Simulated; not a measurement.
# A breaking trace: (CH2)4 chain with thiolate ends, between Au (111) faces with adatoms, part 2 of 3

When does the contact break, and what does it conduct before?

DFT PBE, plane waves, PAW; relaxation of a junction, electrodes held but for their tips (the session's first sound run).

So far, conductance of the junction (G₀): step 3 (transmission between the leads, displacement -1.2 Å) 0.00273; step 5 (displacement -0.6 Å) 0.00461.

**7. Transmission between the leads, displacement 0 Å**

This step: DFT PBE, plane waves, PAW; transmission of a junction between electrodes.

input.yaml reads:

```yaml
crystal:
  lattice:
    - [8.8246926292, 0.0, 0.0]
    - [4.4123463146, 7.6424079975, 0.0]
    - [0.0, 0.0, 23.8791582704]
  atoms:
    - { symbol: Au, position: [0.833333333, 0.833333333, 0.0] }
    - { symbol: Au, position: [0.833333333, 0.166666667, 0.0] }
    - { symbol: Au, position: [0.833333333, 0.5, 0.0] }
    - { symbol: Au, position: [0.166666667, 0.833333333, 0.0] }
    - { symbol: Au, position: [0.166666667, 0.166666667, 0.0] }
    - { symbol: Au, position: [0.166666667, 0.5, 0.0] }
    - { symbol: Au, position: [0.5, 0.833333333, 0.0] }
    - { symbol: Au, position: [0.5, 0.166666667, 0.0] }
[... 49 atom lines left out ...]
    - { symbol: Au, position: [0.722222222, 0.055555556, 0.899419523] }
    - { symbol: Au, position: [0.055555556, 0.388888889, 0.899419523] }
    - { symbol: Au, position: [0.055555556, 0.722222222, 0.899419523] }
    - { symbol: Au, position: [0.055555556, 0.055555556, 0.899419523] }
kpoints:
  mp_grid: { grid: [4, 4, 1] }
scf:
  occupations: { method: fermi_dirac, width: 0.1 }
hamiltonian:
  xc: pbe
output:
  transmission:
    leads: [[52, 8]]
    e_range: [-0.42, 0.42]
    de: 0.035
    kmesh: [4, 4]
  write_potential: true
  write_density: true
  volumetric_format: npy
```

Run with:

```console
$ dft run input.yaml --threads 16 --pin off --max-ram 61440MiB --backend cuda --events-out ev --progress --plain --runs-dir out --max-vram 78GiB
```

Elapsed: 2.3 min, on 1 × NVIDIA GB200 with 16 threads of Arm Neoverse V2, shared host; peak memory 9.3 GiB.

The transmission, one spin by energy, zero at the Fermi level:

| energy (eV) | transmission, one spin |
| --- | --- |
| -0.420 | 0.0143 |
| -0.385 | 0.0164 |
| -0.350 | 0.0143 |
| -0.315 | 0.0106 |
| -0.280 | 0.00747 |
| -0.245 | 0.00540 |
| -0.210 | 0.00412 |
| -0.175 | 0.00342 |
| -0.140 | 0.00419 |
| -0.105 | 0.0202 |
| -0.070 | 0.00251 |
| -0.035 | 0.00146 |
| 0.000 | 0.00136 |
| 0.035 | 0.00119 |
| 0.070 | 9.7e-4 |
| 0.105 | 8.7e-4 |
| 0.140 | 7.9e-4 |
| 0.175 | 7.3e-4 |
| 0.210 | 6.6e-4 |
| 0.245 | 5.9e-4 |
| 0.280 | 5.8e-4 |
| 0.315 | 6.4e-4 |
| 0.350 | 8.8e-4 |
| 0.385 | 0.00213 |
| 0.420 | 0.00732 |

The conductance is 0.00171 G₀; the transmission at the nearest energy alone would give 0.00136 G₀, so T(E) varies within the thermal window. The conductance is 0.37 times that of the last run that gave one. This chain holds gauche bonds, so it is not the stretched conformer. The lead's Hamiltonian steps by 37.8 meV, which the program calls too much for a lead. The largest term of the program's error estimate is 272 %, from the steps of its leads' Hamiltonians or their offsets.

**8. Relaxing the junction, displacement 0.5 Å**

This step: DFT PBE, plane waves, PAW; relaxation of a junction, electrodes held but for their tips.

The electrodes are moved to a displacement of 0.5 Å, starting from the last relaxed geometry, with the added length put in thirds behind each tip atom and into one gap between the tips; the free atoms then relax.

The cell differs from the one that the last finished run ended in (c 23.879 → 24.379 Å).

input.yaml reads:

```yaml
crystal:
  lattice:
    - [8.8246926292, 0.0, 0.0]
    - [4.4123463146, 7.6424079975, 0.0]
    - [0.0, 0.0, 24.3791582704]
  atoms:
    - { symbol: Au, position: [0.833333333, 0.833333333, 0.0] }
    - { symbol: Au, position: [0.833333333, 0.166666667, 0.0] }
    - { symbol: Au, position: [0.833333333, 0.5, 0.0] }
    - { symbol: Au, position: [0.166666667, 0.833333333, 0.0] }
    - { symbol: Au, position: [0.166666667, 0.166666667, 0.0] }
    - { symbol: Au, position: [0.166666667, 0.5, 0.0] }
    - { symbol: Au, position: [0.5, 0.833333333, 0.0] }
    - { symbol: Au, position: [0.5, 0.166666667, 0.0] }
[... 49 atom lines left out ...]
    - { symbol: Au, position: [0.722222222, 0.055555556, 0.90148236] }
    - { symbol: Au, position: [0.055555556, 0.388888889, 0.90148236] }
    - { symbol: Au, position: [0.055555556, 0.722222222, 0.90148236] }
    - { symbol: Au, position: [0.055555556, 0.055555556, 0.90148236] }
kpoints:
  mp_grid: { grid: [2, 2, 1] }
scf:
  occupations: { method: fermi_dirac, width: 0.1 }
hamiltonian:
  xc: pbe
relax:
  constraints:
    - { sites: [0, 1, 2, 3, 4, 5, 6, 7, 8, 9, 10, 11, 12, 13, 14, 15, 16, 17, 18, 19, 20, 21, 22, 23, 24, 25, 26, 43, 44, 45, 46, 47, 48, 49, 50, 51, 52, 53, 54, 55, 56, 57, 58, 59, 60] }
  f_tol: 0.05
  max_steps: 45
```

Wall time 9.9 s (1 × NVIDIA GB200 with 16 threads); peak memory 1.7 GiB.

Relaxation path:

| step | energy less that of the first step (eV) | largest force component (eV/Å) |
| --- | --- | --- |
| 1 | 0.0000 | 1.9802 |
| 2 | -0.2167 | 0.9663 |
| 3 | -0.2992 | 0.4348 |
| 4 | -0.3152 | 0.1323 |
| 5 | -0.3215 | 0.0841 |
| 6 | -0.3256 | 0.1280 |
| 7 | -0.3265 | 0.0743 |
| 8 | -0.3270 | 0.0171 |

The atoms that moved most (Å):

| atom | dx | dy | dz | length |
| --- | --- | --- | --- | --- |
| H42 | 0.420 | -0.290 | -0.211 | 0.552 |
| H38 | 0.247 | -0.377 | -0.168 | 0.481 |
| H37 | 0.166 | -0.362 | -0.221 | 0.456 |
| H41 | 0.425 | -0.038 | -0.156 | 0.454 |
| C33 | 0.356 | -0.199 | -0.111 | 0.423 |
| H40 | 0.262 | -0.313 | -0.102 | 0.420 |
| C32 | 0.286 | -0.297 | -0.080 | 0.420 |
| C31 | 0.209 | -0.327 | -0.151 | 0.416 |

The largest force component on a free atom ends at 0.017 eV/Å, under the limit of 0.05. 

**9. Transmission between the leads, displacement 0.5 Å**

This step: DFT PBE, plane waves, PAW; transmission of a junction between electrodes.

input.yaml: that of step 8 with these lines changed.

```diff
@@ -33,18 +33,18 @@
     - { symbol: Au, position: [0.722222222, 0.722222222, 0.197035278] }
-    - { symbol: Au, position: [0.49177467, 0.504524951, 0.293038658] }
-    - { symbol: S, position: [0.573164539, 0.482344757, 0.382224525] }
-    - { symbol: C, position: [0.373210855, 0.585012254, 0.430779827] }
-    - { symbol: C, position: [0.42287038, 0.601707565, 0.48956009] }
-    - { symbol: C, position: [0.267867762, 0.666840291, 0.529146226] }
-    - { symbol: C, position: [0.315059538, 0.684505077, 0.588288781] }
-    - { symbol: S, position: [0.477774408, 0.46925092, 0.615686241] }
[... 22 atom lines left out ...]
+    - { symbol: H, position: [0.2489924387, 0.7334191857, 0.6080470413] }
+    - { symbol: H, position: [0.4362631509, 0.7342454097, 0.5818953828] }
+    - { symbol: Au, position: [0.4947100187, 0.5107363647, 0.7122184686] }
     - { symbol: Au, position: [0.277777778, 0.277777778, 0.802964722] }
@@ -68,3 +68,3 @@
 kpoints:
-  mp_grid: { grid: [2, 2, 1] }
+  mp_grid: { grid: [4, 4, 1] }
 scf:
@@ -73,6 +73,10 @@
   xc: pbe
-relax:
-  constraints:
-    - { sites: [0, 1, 2, 3, 4, 5, 6, 7, 8, 9, 10, 11, 12, 13, 14, 15, 16, 17, 18, 19, 20, 21, 22, 23, 24, 25, 26, 43, 44, 45, 46, 47, 48, 49, 50, 51, 52, 53, 54, 55, 56, 57, 58, 59, 60] }
-  f_tol: 0.05
-  max_steps: 45
+output:
+  transmission:
+    leads: [[52, 8]]
+    e_range: [-0.42, 0.42]
+    de: 0.035
+    kmesh: [4, 4]
+  write_potential: true
+  write_density: true
+  volumetric_format: npy
```

It took 2.4 min on 1 × NVIDIA GB200 with 16 threads; peak memory 10 GiB; 19 min of CPU time.

Transmission, one spin against energy, zero at the Fermi level:

energy (eV), transmission, one spin and a bar:
```
   -0.420     0.0091 ##############
   -0.385     0.0109 #################
   -0.350     0.0110 #################
   -0.315     0.0096 ###############
   -0.245     0.0060 #########
   -0.210     0.0049 #######
   -0.175     0.0047 ######
   -0.140     0.0116 ##################
   -0.105     0.0187 ##############################
   -0.070     0.0025 ###
   -0.035     0.0019 ##
    0.000     0.0018 #
    0.035     0.0016 #
    0.070     0.0014 #
    0.105     0.0013 #
    0.140     0.0012 
    0.175     0.0011 
    0.210     0.0010 
    0.245     0.0009 
    0.315     0.0011 
    0.350     0.0016 #
    0.385     0.0053 #######
    0.420     0.0116 ##################
```

The conductance is 0.00218 G₀; the transmission at the nearest energy alone would give 0.00176 G₀, so T(E) varies within the thermal window. The conductance is 1.3 times that of the last run that gave one. This chain holds gauche bonds, so it is not the stretched conformer. The lead's Hamiltonian steps by 38.3 meV, which the program calls too much for a lead. The largest term of the program's error estimate is 401 %, from the steps of its leads' Hamiltonians or their offsets.

**10. Relaxing the junction, displacement 1 Å**

This step: DFT PBE, plane waves, PAW; relaxation of a junction, electrodes held but for their tips.

The electrodes are moved to a displacement of 1.0 Å, starting from the last relaxed geometry, with the added length put in thirds behind each tip atom and into one gap between the tips; the free atoms then relax.

The cell differs from the one that the last finished run ended in (c 24.379 → 24.879 Å).

input.yaml reads:

```yaml
crystal:
  lattice:
    - [8.8246926292, 0.0, 0.0]
    - [4.4123463146, 7.6424079975, 0.0]
    - [0.0, 0.0, 24.8791582704]
  atoms:
    - { symbol: Au, position: [0.833333333, 0.833333333, 0.0] }
    - { symbol: Au, position: [0.833333333, 0.166666667, 0.0] }
    - { symbol: Au, position: [0.833333333, 0.5, 0.0] }
    - { symbol: Au, position: [0.166666667, 0.833333333, 0.0] }
    - { symbol: Au, position: [0.166666667, 0.166666667, 0.0] }
    - { symbol: Au, position: [0.166666667, 0.5, 0.0] }
    - { symbol: Au, position: [0.5, 0.833333333, 0.0] }
    - { symbol: Au, position: [0.5, 0.166666667, 0.0] }
[... 49 atom lines left out ...]
    - { symbol: Au, position: [0.722222222, 0.055555556, 0.903462283] }
    - { symbol: Au, position: [0.055555556, 0.388888889, 0.903462283] }
    - { symbol: Au, position: [0.055555556, 0.722222222, 0.903462283] }
    - { symbol: Au, position: [0.055555556, 0.055555556, 0.903462283] }
kpoints:
  mp_grid: { grid: [2, 2, 1] }
scf:
  occupations: { method: fermi_dirac, width: 0.1 }
hamiltonian:
  xc: pbe
relax:
  constraints:
    - { sites: [0, 1, 2, 3, 4, 5, 6, 7, 8, 9, 10, 11, 12, 13, 14, 15, 16, 17, 18, 19, 20, 21, 22, 23, 24, 25, 26, 43, 44, 45, 46, 47, 48, 49, 50, 51, 52, 53, 54, 55, 56, 57, 58, 59, 60] }
  f_tol: 0.05
  max_steps: 45
```

Wall time 8.3 s (1 × NVIDIA GB200 with 16 threads); peak memory 1.6 GiB; 25 s of CPU time.

The largest force component on a free atom ends at 0.042 eV/Å, under the limit of 0.05. 

**11. The open system, displacement 1 Å**

This step: DFT PBE, plane waves, PAW; transmission of a junction between electrodes.

input.yaml: that of step 10 with these lines changed.

```diff
@@ -33,18 +33,18 @@
     - { symbol: Au, position: [0.722222222, 0.722222222, 0.193075432] }
-    - { symbol: Au, position: [0.490603775, 0.505607324, 0.288627253] }
-    - { symbol: S, position: [0.584997849, 0.46874104, 0.375724953] }
-    - { symbol: C, position: [0.400996758, 0.557500958, 0.430176937] }
-    - { symbol: C, position: [0.467936539, 0.558976639, 0.487064574] }
-    - { symbol: C, position: [0.319673857, 0.628025838, 0.528699943] }
-    - { symbol: C, position: [0.368398331, 0.658473474, 0.585392537] }
-    - { symbol: S, position: [0.510246389, 0.452179308, 0.621231559] }
[... 22 atom lines left out ...]
+    - { symbol: H, position: [0.2926355899, 0.7329856399, 0.6023872216] }
+    - { symbol: H, position: [0.4995385712, 0.6866941666, 0.5773198557] }
+    - { symbol: Au, position: [0.4919132532, 0.512447596, 0.7159698406] }
     - { symbol: Au, position: [0.277777778, 0.277777778, 0.806924568] }
@@ -68,3 +68,3 @@
 kpoints:
-  mp_grid: { grid: [2, 2, 1] }
+  mp_grid: { grid: [4, 4, 1] }
 scf:
@@ -73,6 +73,10 @@
   xc: pbe
-relax:
-  constraints:
-    - { sites: [0, 1, 2, 3, 4, 5, 6, 7, 8, 9, 10, 11, 12, 13, 14, 15, 16, 17, 18, 19, 20, 21, 22, 23, 24, 25, 26, 43, 44, 45, 46, 47, 48, 49, 50, 51, 52, 53, 54, 55, 56, 57, 58, 59, 60] }
-  f_tol: 0.05
-  max_steps: 45
+output:
+  transmission:
+    leads: [[52, 8]]
+    e_range: [-0.42, 0.42]
+    de: 0.035
+    kmesh: [4, 4]
+  write_potential: true
+  write_density: true
+  volumetric_format: npy
```

Wall time 2.3 min (1 × NVIDIA GB200 with 16 threads); peak memory 10 GiB.

Transmission, one spin against energy, zero at the Fermi level:

| energy (eV) | transmission, one spin |
| --- | --- |
| -0.420 | 0.0125 |
| -0.385 | 0.0187 |
| -0.350 | 0.0252 |
| -0.315 | 0.0251 |
| -0.245 | 0.0134 |
| -0.210 | 0.0105 |
| -0.175 | 0.0132 |
| -0.140 | 0.0526 |
| -0.105 | 0.00963 |
| -0.070 | 0.00397 |
| -0.035 | 0.00338 |
| 0.000 | 0.00334 |
| 0.035 | 0.00301 |
| 0.070 | 0.00270 |
| 0.105 | 0.00253 |
| 0.140 | 0.00242 |
| 0.175 | 0.00231 |
| 0.210 | 0.00219 |
| 0.245 | 0.00201 |
| 0.315 | 0.00307 |
| 0.350 | 0.00582 |
| 0.385 | 0.0218 |
| 0.420 | 0.0171 |

The conductance is 0.00363 G₀. The conductance is 1.7 times that of the last run that gave one. This chain holds gauche bonds, so it is not the stretched conformer. The lead's Hamiltonian steps by 38.2 meV, which the program calls too much for a lead. The largest term of the program's error estimate is 372 %, from the steps of its leads' Hamiltonians or their offsets.

**12. Relaxing the junction, displacement 1.6 Å**

This step: DFT PBE, plane waves, PAW; relaxation of a junction, electrodes held but for their tips.

The electrodes are moved to a displacement of 1.6 Å, starting from the last relaxed geometry, with the added length put in thirds behind each tip atom and into one gap between the tips; the free atoms then relax.

The cell differs from the one that the last finished run ended in (c 24.879 → 25.479 Å).

input.yaml reads:

```yaml
crystal:
  lattice:
    - [8.8246926292, 0.0, 0.0]
    - [4.4123463146, 7.6424079975, 0.0]
    - [0.0, 0.0, 25.4791582704]
  atoms:
    - { symbol: Au, position: [0.833333333, 0.833333333, 0.0] }
    - { symbol: Au, position: [0.833333333, 0.166666667, 0.0] }
    - { symbol: Au, position: [0.833333333, 0.5, 0.0] }
    - { symbol: Au, position: [0.166666667, 0.833333333, 0.0] }
    - { symbol: Au, position: [0.166666667, 0.166666667, 0.0] }
    - { symbol: Au, position: [0.166666667, 0.5, 0.0] }
    - { symbol: Au, position: [0.5, 0.833333333, 0.0] }
    - { symbol: Au, position: [0.5, 0.166666667, 0.0] }
[... 49 atom lines left out ...]
    - { symbol: Au, position: [0.722222222, 0.055555556, 0.905735617] }
    - { symbol: Au, position: [0.055555556, 0.388888889, 0.905735617] }
    - { symbol: Au, position: [0.055555556, 0.722222222, 0.905735617] }
    - { symbol: Au, position: [0.055555556, 0.055555556, 0.905735617] }
kpoints:
  mp_grid: { grid: [2, 2, 1] }
scf:
  occupations: { method: fermi_dirac, width: 0.1 }
hamiltonian:
  xc: pbe
relax:
  constraints:
    - { sites: [0, 1, 2, 3, 4, 5, 6, 7, 8, 9, 10, 11, 12, 13, 14, 15, 16, 17, 18, 19, 20, 21, 22, 23, 24, 25, 26, 43, 44, 45, 46, 47, 48, 49, 50, 51, 52, 53, 54, 55, 56, 57, 58, 59, 60] }
  f_tol: 0.05
  max_steps: 45
```

Wall time 29 s (1 × NVIDIA GB200 with 16 threads); peak memory 1.7 GiB.

The largest force component on a free atom ends at 0.038 eV/Å, under the limit of 0.05. 

(Continued in part 3 of 3.)

[Logs are printed without paths, hosts, clocks, repeated set-up lines and the standing remarks that a program may print on its own settings, such as how far it seeks lower states.]

[Hosts, paths, dates, database ids (printed as entryN), source tags and the programs' standing remarks are cut or masked in the printed files.]
